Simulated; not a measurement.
## Slab bands of 1 layer of Tl on Cu(111)

Aim: the slab bands of 1 layer of Tl on Cu(111), with their weight on the outer layers.

Method: plane-wave DFT, LDA, built-in PAW, in the first sound run; inputs show where later runs differ.

Most raw output is cut from this account.

## (1) Set-up

The cell holds 9 atoms: 8 Cu and 1 Tl. Cell: a = 2.553 Å, b = 2.553 Å, c = 34.674 Å, α = 90.0°, β = 90.0°, γ = 60.0°. Vacuum lies along c.

As a file:

```cif
data_structure
_symmetry_space_group_name_H-M 'P 1'
_symmetry_Int_Tables_number 1
_cell_length_a 2.5527
_cell_length_b 2.5527
_cell_length_c 34.6739
_cell_angle_alpha 90.000
_cell_angle_beta 90.000
_cell_angle_gamma 60.000
_cell_volume 195.67
loop_
_atom_site_label
_atom_site_type_symbol
_atom_site_fract_x
_atom_site_fract_y
_atom_site_fract_z
_atom_site_occupancy
Cu1 Cu 0.33333 0.33333 0.25956 1
Cu2 Cu 0.66667 0.66667 0.31967 1
Cu3 Cu 0.00000 0.00000 0.37978 1
Cu4 Cu 0.33333 0.33333 0.43989 1
Cu5 Cu 0.66667 0.66667 0.50000 1
Cu6 Cu 0.00000 0.00000 0.56011 1
Cu7 Cu 0.33333 0.33333 0.62022 1
Cu8 Cu 0.66667 0.66667 0.68033 1
Tl9 Tl 0.00000 0.00000 0.74044 1
```

## (2) Relaxation

The structure is relaxed first, because levels and dipoles at a surface follow the positions of the outer atoms.

Contents of input.yaml:

```yaml
crystal:
  lattice:
    - [2.5526554801, 0.0, 0.0]
    - [1.27632774, 2.2106644929, 0.0]
    - [0.0, 0.0, 34.6738757742]
  atoms:
    - { symbol: Cu, position: [0.3333333333, 0.3333333333, 0.2595614075] }
    - { symbol: Cu, position: [0.6666666667, 0.6666666667, 0.3196710556] }
    - { symbol: Cu, position: [0.0, 0.0, 0.3797807038] }
    - { symbol: Cu, position: [0.3333333333, 0.3333333333, 0.4398903519] }
    - { symbol: Cu, position: [0.6666666667, 0.6666666667, 0.5] }
    - { symbol: Cu, position: [0.0, 0.0, 0.5601096481] }
    - { symbol: Cu, position: [0.3333333333, 0.3333333333, 0.6202192962] }
    - { symbol: Cu, position: [0.6666666667, 0.6666666667, 0.6803289444] }
    - { symbol: Tl, position: [0.0, 0.0, 0.7404385925] }
kpoints:
  mp_grid: { grid: [18, 18, 1] }
hamiltonian:
  xc: lda
scf:
  occupations: { method: fermi_dirac, width: 0.1 }
  convergence: { dr2_threshold: 1.0e-08 }
efield:
  axis: 3
  dipole_correction: true
  ramp_position: 0.97
  ramp_width: 0.06
relax:
  f_tol: 0.01
  max_steps: 60
  constraints: [{ sites: [2, 3, 4, 5] }]
output:
  write_potential: true
  write_density: true
  volumetric_format: npy
```

Command:

```console
dft run input.yaml --threads 4 --pin off --max-ram 12288MiB --backend cpu --events-out ev --progress --plain --runs-dir out
```

Run time: 81 s. Hardware: 4 threads of Intel Xeon Platinum 8375C at 2.90GHz (Ice Lake), shared host; peak memory 1 GiB; 5.1 min of CPU time.

Relaxation path:

```
step  energy less that of the first step (eV)  largest force component (eV/Å)
   1                                   0.0000                          2.8392
   2                                  -0.4606                          0.9566
   3                                  -0.5664                          0.0557
   4                                  -0.5669                          0.0042
```

The run keeps the 6 symmetry operations that it works with, so distortions that break them were not tested.

The atoms that moved most (Å):

| atom | dx | dy | dz | length |
| --- | --- | --- | --- | --- |
| Tl9 | 0.000 | 0.000 | 0.294 | 0.294 |
| Cu1 | 0.000 | 0.000 | 0.225 | 0.225 |
| Cu8 | 0.000 | 0.000 | -0.195 | 0.195 |
| Cu2 | 0.000 | 0.000 | 0.104 | 0.104 |
| Cu7 | 0.000 | 0.000 | -0.100 | 0.100 |

Numbers from this step:

```yaml
energy_at_zero_smearing: -63588.7541 eV
work_function_upper_face: 3.442 eV
work_function_lower_face: 5.096 eV
dipole_along_the_normal: 0.05160 e·Å
step_between_the_vacuum_levels: -1.655 eV
```

The relaxation took 4 steps and lowered the energy by 0.57 eV; the largest force on the free atoms ends at 0.0042 eV/Å.

The work function of the upper face is 3.44 eV.

## (3) Bands and layer weights

Projections on the atoms tell how each level spreads over the atomic layers. In a slab this thin or layered, weight on the outer layers doesn't make a level a surface state.

Contents of input.yaml:

```yaml
crystal:
  lattice:
    - [2.5526554801, 0.0, 0.0]
    - [1.27632774, 2.2106644929, 0.0]
    - [0.0, 0.0, 34.6738757742]
  atoms:
    - { symbol: Cu, position: [0.3333333333, 0.3333333333, 0.2660580825] }
    - { symbol: Cu, position: [0.6666666667, 0.6666666667, 0.3226828801] }
    - { symbol: Cu, position: [0.0, 0.0, 0.3797807038] }
    - { symbol: Cu, position: [0.3333333333, 0.3333333333, 0.4398903519] }
    - { symbol: Cu, position: [0.6666666667, 0.6666666667, 0.5] }
    - { symbol: Cu, position: [0.0, 0.0, 0.5601096481] }
    - { symbol: Cu, position: [0.3333333333, 0.3333333333, 0.6173488617] }
    - { symbol: Cu, position: [0.6666666667, 0.6666666667, 0.6746907733] }
    - { symbol: Tl, position: [0.0, 0.0, 0.7489268832] }
kpoints:
  mp_grid: { grid: [18, 18, 1] }
  band_path:
    path: [[0, 0, 0], [0.5, 0, 0], [0.66666667, 0.33333333, 0], [0, 0, 0]]
    npoints: 24
hamiltonian:
  xc: lda
scf:
  occupations: { method: fermi_dirac, width: 0.05 }
  convergence: { dr2_threshold: 1.0e-09 }
efield:
  axis: 3
  dipole_correction: true
  ramp_position: 0.97
  ramp_width: 0.06
output:
  fatbands: true
  dos: { projected: true, e_range: [-8, 5] }
  write_potential: true
  write_density: true
  volumetric_format: npy
  elf: true
```

The job ended after 54 s (4 threads; peak memory 1.5 GiB).

This step gave:

| Item | Value |
| --- | --- |
| energy at zero smearing | -63588.7546 eV |
| work function, upper face | 3.432 eV |
| work function, lower face | 5.106 eV |
| dipole along the normal | 0.05218 e·Å |
| step between the vacuum levels | -1.673 eV |

The density of states has structure finer than the step of the table below, so its rows give means over 0.5 eV, whole bins alone (the curve runs from -8 to 2 eV). Peaks (eV: height): -3.80: 32.0, -3.44: 29.6, -3.05: 43.6, -2.85: 30.1, -2.30: 35.4, -1.74: 41.0, -1.68: 43.1.

Table of density of states by energy, zero at the Fermi level; means over each step:

| energy (eV) | density of states (states/eV a cell) |
| --- | --- |
| -7.5 | 1.19 |
| -7.0 | 1.35 |
| -6.5 | 1.71 |
| -6.0 | 2.26 |
| -5.5 | 3.83 |
| -5.0 | 7.59 |
| -4.5 | 14.8 |
| -4.0 | 16.9 |
| -3.5 | 21.7 |
| -3.0 | 28.6 |
| -2.5 | 25.3 |
| -2.0 | 27.5 |
| -1.5 | 17.0 |
| -1.0 | 3.30 |
| -0.5 | 2.92 |
| 0.0 | 2.79 |
| 0.5 | 2.72 |
| 1.0 | 2.65 |
| 1.5 | 2.58 |

Projected DOS per atom over height of the atomic layer and energy from the Fermi level. Layers: Cu Cu Cu Cu Cu Cu Cu Cu Tl from below.

Values in states/eV, 22 rows by 9 columns, each cell a mean:
```
0.13 0.15 0.13 0.12 0.12 0.13 0.12 0.14 0.38
0.19 0.18 0.16 0.15 0.16 0.15 0.14 0.14 0.38
0.19 0.20 0.16 0.17 0.16 0.16 0.16 0.15 0.43
0.25 0.22 0.22 0.22 0.22 0.21 0.22 0.19 0.40
0.28 0.23 0.23 0.24 0.24 0.23 0.21 0.20 0.39
0.31 0.27 0.28 0.29 0.29 0.29 0.27 0.24 0.31
0.38 0.31 0.33 0.34 0.34 0.34 0.36 0.30 0.32
2.05 1.61 1.43 1.37 1.28 1.03 0.77 0.45 0.39
4.68 3.88 3.51 3.89 3.97 4.06 4.05 2.38 0.26
3.52 2.45 3.34 3.30 3.32 3.02 3.33 3.44 0.21
4.76 2.61 2.70 3.23 3.25 2.91 2.15 2.91 0.21
2.52 3.27 3.58 3.36 3.29 3.49 3.79 4.57 0.27
1.83 2.21 2.45 2.28 2.33 2.38 1.92 3.00 0.34
1.30 2.14 1.91 2.13 2.10 2.03 2.01 2.31 0.36
0.87 2.04 1.57 1.34 1.33 1.58 2.05 1.69 0.29
0.52 1.19 1.02 0.77 0.78 0.97 1.17 0.73 0.15
0.30 0.47 0.44 0.38 0.38 0.48 0.58 0.43 0.28
0.20 0.26 0.28 0.25 0.24 0.27 0.30 0.26 0.24
0.15 0.20 0.22 0.17 0.19 0.20 0.20 0.19 0.21
0.11 0.17 0.17 0.15 0.16 0.17 0.17 0.15 0.20
0.08 0.16 0.13 0.14 0.13 0.14 0.14 0.11 0.19
0.06 0.14 0.10 0.11 0.11 0.10 0.13 0.08 0.18
```
Columns: height of the atomic layer (Å) from 9.23 to 26.0 (not evenly spaced); rows upwards: energy from the Fermi level (eV) from -7.96 to 1.95.

Shares of the projected weight; 9 atomic layers. The electronic bands at the labelled points (eV, zero at the Fermi level):

| point | band 80 | band 81 | band 82 | band 83 | band 84 | band 85 | band 86 | band 87 |
| --- | --- | --- | --- | --- | --- | --- | --- | --- |
| Γ | -1.91 | -1.91 | -1.80 | -1.74 | -1.74 | -1.62 | -1.62 | -0.44 |
| halfway | -1.87 | -1.70 | -1.58 | -1.53 | -0.89 | -0.02 | 1.11 | 2.47 |
| M | -0.79 | -0.23 | 0.32 | 0.69 | 0.94 | 1.14 | 1.30 | 1.45 |
| halfway | 0.80 | 0.98 | 1.25 | 1.50 | 1.76 | 2.08 | 2.46 | 2.78 |
| K | 0.98 | 3.16 | 3.17 | 3.18 | 3.32 | 3.33 | 3.34 | 3.60 |
| halfway | -1.73 | -1.68 | -1.65 | -1.13 | -0.40 | 0.54 | 1.72 | 3.12 |
| Γ | -1.91 | -1.91 | -1.80 | -1.74 | -1.74 | -1.62 | -1.62 | -0.44 |

Of the projections kept (top two layers, bottom two layers, interior), the largest for each band there; the rest of the weight can lie on other orbitals:

| point | band 80 | band 81 | band 82 | band 83 | band 84 | band 85 | band 86 | band 87 |
| --- | --- | --- | --- | --- | --- | --- | --- | --- |
| Γ | interior 0.74 | interior 0.74 | bottom two layers 0.40 | interior 0.79 | interior 0.79 | bottom two layers 0.65 | bottom two layers 0.65 | bottom two layers 0.62 |
| M | top two layers 0.45 | interior 0.58 | interior 0.72 | interior 0.67 | interior 0.59 | interior 0.61 | interior 0.65 | bottom two layers 0.69 |
| K | top two layers 0.99 | interior 0.64 | interior 0.71 | interior 0.77 | bottom two layers 0.61 | interior 0.71 | interior 0.79 | interior 0.71 |
| Γ | interior 0.74 | interior 0.74 | bottom two layers 0.40 | interior 0.79 | interior 0.79 | bottom two layers 0.65 | bottom two layers 0.65 | bottom two layers 0.62 |

Surface states, by row:

| point | level (eV from the Fermi level) | share on the top two layers | share on the bottom two layers |
| --- | --- | --- | --- |
| Γ | -2.992 | 0.04861 | 0.7593 |
| Γ | -2.828 | 2.85e-4 | 0.806 |
| Γ | -2.828 | 2.85e-4 | 0.806 |
| K | -2.86 | 3.03e-6 | 0.9798 |
| K | -2.812 | 1.00e-6 | 0.9929 |
| K | -2.129 | 3.24e-4 | 0.9077 |
| K | -1.206 | 0.9697 | 2.05e-6 |
| K | 0.8412 | 0.9995 | 0 |
| K | 0.9812 | 0.9865 | 0 |
| M | -1.846 | 0.885 | 0.0217 |
| M | -1.415 | 2.50e-5 | 0.9764 |
| M | -0.7891 | 0.4531 | 0.3858 |

ELF in the ca plane at fractional y = 0.000, with atoms of Cu and Tl within 0.2 Å of it. It is the smooth field of the valence electrons, not physical close to the nuclei.

Ten even steps from '0' (0.00) to '9' (0.81), each cell a mean:
```
22233237732332222223333420035543100000000000
22222223322222222222223342244432100000000000
22222222222222222222222344444321000000000000
22222222222222222222222233333221000000000000
22222222222222222222222333333321000000000000
22222222222222222222223343344432000000000000
22223225632322222222333430134442100000000000
23333239942333222333333420025543100000000000
```
Columns run along c (16.0 Å, from fractional 0.48 to 0.94 of the cell), rows up along a (2.6 Å). Atoms in or near the plane, at fractional coordinates: Cu at (0.56, 0.00), Tl at (0.75, 0.00).

Valence density in the ca plane at fractional y = 0.000, with atoms of Cu and Tl within 0.2 Å of it. It is the smooth field of the valence electrons, not physical close to the nuclei.

Ten steps, logarithmic in the rise over the least value, from '0' (0 e/Å³) to '9' (46 e/Å³), each cell a mean:
```
00000148852100000000001245542000000000000000
01110125531111100111000134431000000000000000
11211011111112111122100112211000000000000000
12221001100123211122100011110000000000000000
12211001110112211122100012210000000000000000
01110113321111100111100123321000000000000000
00100137751101000010001235532000000000000000
00000159962100000000001246642000000000000000
```
Columns run along c (16.0 Å, from fractional 0.48 to 0.94 of the cell), rows up along a (2.6 Å). Atoms in or near the plane, at fractional coordinates: Cu at (0.56, 0.00), Tl at (0.75, 0.00).

Electrostatic potential energy in the ca plane at fractional y = 0.000, with atoms of Cu and Tl within 0.2 Å of it. With pseudopotentials it is smooth inside the atoms' cores, unlike the true potential.

Ten even steps from '0' (-40 eV) to '9' (12 eV), each cell a mean:
```
99999820016999999999998500005899999999999999
98889852148988899988998720027999999999999999
87678987789876789866899864468999999999999999
85468999999864688745799887788999999999999999
86568998889865689755799876678999999999999999
98789974368987899877899741147999999999999999
99999830027999999999998510016899999999999999
99999710006999999999998400004899999999999999
```
Columns run along c (16.0 Å, from fractional 0.48 to 0.94 of the cell; values clipped at the 3rd and 97th percentile), rows up along a (2.6 Å). Atoms in or near the plane, at fractional coordinates: Cu at (0.56, 0.00), Tl at (0.75, 0.00).

The work function of the upper face is 3.43 eV.

## (4) With spin-orbit coupling

This step: plane-wave DFT, PBE, fully relativistic PAW with spin-orbit coupling.

Heavy atoms split their bands by spin-orbit coupling, so the bands are run again with fully relativistic files.

input.yaml, the sections that differ from step 3:

```yaml
hamiltonian:
  xc: pbe
  pseudopotentials: { kind: paw_fr }
magnetization:
  noncollinear: true
  spin_orbit: true
scf:
  occupations: { method: fermi_dirac, width: 0.05 }
  convergence: { dr2_threshold: 1.0e-08 }
output:
  fatbands: true
  write_potential: true
  write_density: true
  volumetric_format: npy
kpoints:
  mp_grid: { grid: [18, 18, 1] }
  band_path:
    path: [[0, 0, 0], [0.5, 0, 0], [0.66666667, 0.33333333, 0], [0, 0, 0]]
    npoints: 14
# crystal, efield: as in step 3
```

Wall time 5.2 min (4 threads); peak memory 4.7 GiB.

This step gave:

- energy at zero smearing: -64480.4360 eV
- work function, upper face: 3.130 eV
- work function, lower face: 4.746 eV
- dipole along the normal: 0.05039 e·Å
- step between the vacuum levels: -1.616 eV

Shares of the projected weight; 9 atomic layers. Electronic bands along the path, in eV, zero at the Fermi level:

| point | band 163 | band 164 | band 165 | band 166 | band 167 | band 168 | band 169 | band 170 |
| --- | --- | --- | --- | --- | --- | --- | --- | --- |
| Γ | -1.83 | -1.83 | -1.76 | -1.76 | -1.66 | -1.66 | -1.65 | -1.65 |
| halfway | -1.57 | -1.57 | -1.50 | -1.50 | -0.87 | -0.87 | -0.02 | -0.01 |
| M | 0.32 | 0.32 | 0.70 | 0.70 | 0.95 | 0.95 | 1.14 | 1.14 |
| halfway | 1.25 | 1.26 | 1.50 | 1.51 | 1.76 | 1.76 | 2.08 | 2.09 |
| K | 3.17 | 3.18 | 3.19 | 3.19 | 3.31 | 3.31 | 3.31 | 3.32 |
| halfway | -1.62 | -1.61 | -1.11 | -1.11 | -0.39 | -0.39 | 0.54 | 0.56 |
| Γ | -1.83 | -1.83 | -1.76 | -1.76 | -1.66 | -1.66 | -1.65 | -1.65 |

Of the projections kept (top two layers, bottom two layers, interior), the largest for each band there; the rest of the weight can lie on other orbitals:

```
point       band 163       band 164       band 165       band 166                band 167                band 168                band 169                band 170
    Γ  interior 0.75  interior 0.75  interior 0.84  interior 0.84           interior 0.79           interior 0.79  bottom two layers 0.68  bottom two layers 0.68
    M  interior 0.72  interior 0.72  interior 0.67  interior 0.67           interior 0.60           interior 0.60           interior 0.61           interior 0.61
    K  interior 0.77  interior 0.75  interior 0.75  interior 0.77  bottom two layers 0.58  bottom two layers 0.61           interior 0.76           interior 0.73
    Γ  interior 0.75  interior 0.75  interior 0.84  interior 0.84           interior 0.79           interior 0.79  bottom two layers 0.68  bottom two layers 0.68
```

Surface states, by row:

```
point  level (eV from the Fermi level)  share on the top two layers  share on the bottom two layers
    Γ                           -2.914                      7.70e-5                          0.8707
    Γ                           -2.914                      7.70e-5                          0.8707
    Γ                           -2.708                     0.002965                          0.7492
    Γ                           -2.708                     0.002965                          0.7492
    Γ                            1.655                       0.7443                        0.001212
    Γ                            1.655                       0.7443                        0.001212
    K                           -2.955                      1.51e-5                          0.9691
    K                           -2.801                            0                          0.9997
    K                           -2.799                      1.01e-6                          0.9818
    K                           -2.738                      3.02e-6                          0.9782
    K                           -2.145                      2.23e-4                          0.8923
    K                           -2.085                      2.37e-4                          0.9406
    K                          -0.9605                       0.9817                               0
    K                          -0.9605                       0.9793                               0
    K                            0.261                        0.998                               0
    K                           0.3694                       0.9912                               0
    K                            1.354                       0.9992                               0
    K                            1.492                       0.9783                               0
    M                           -1.377                      0.01385                          0.8583
    M                           -1.377                      0.01385                          0.8583
    M                          -0.7992                       0.4511                          0.3665
    M                          -0.7992                       0.4511                          0.3665
```

The work function of the upper face is 3.13 eV.

## (5) Close to the zone centre

A Rashba splitting shows at small k, so a short path out of the zone centre is sampled finely.

input.yaml, as its differences from that of step 4:

```diff
@@ -36,4 +36,2 @@
   mp_grid: { grid: [18, 18, 1] }
-  band_path:
-    path: [[0, 0, 0], [0.5, 0, 0], [0.66666667, 0.33333333, 0], [0, 0, 0]]
-    npoints: 14
+  band_path: { path: [[0, 0, 0], [0.1056, 0, 0]], npoints: 30 }
```

Elapsed: 4.9 min, on 4 threads; peak memory 4.7 GiB.

[end of part 1 of 2]

[Logs are printed without paths, hosts, clocks, repeated set-up lines and the standing remarks that a program may print on its own settings, such as how far it seeks lower states.]

[Hosts, paths, dates, database ids (printed as entryN), source tags and the programs' standing remarks are cut or masked in the printed files.]

[Maps of the electrostatic potential energy from the program leave out the sawtooth potential of an applied field or a dipole correction, so their vacuum need not be flat; planar profiles and work functions include it.]

[The density of states shown here was stored with 400 of the rows of the run's finer table, so its peaks can read low, often by over a quarter, or be missed, and its means over a window can be off by a tenth or more.]
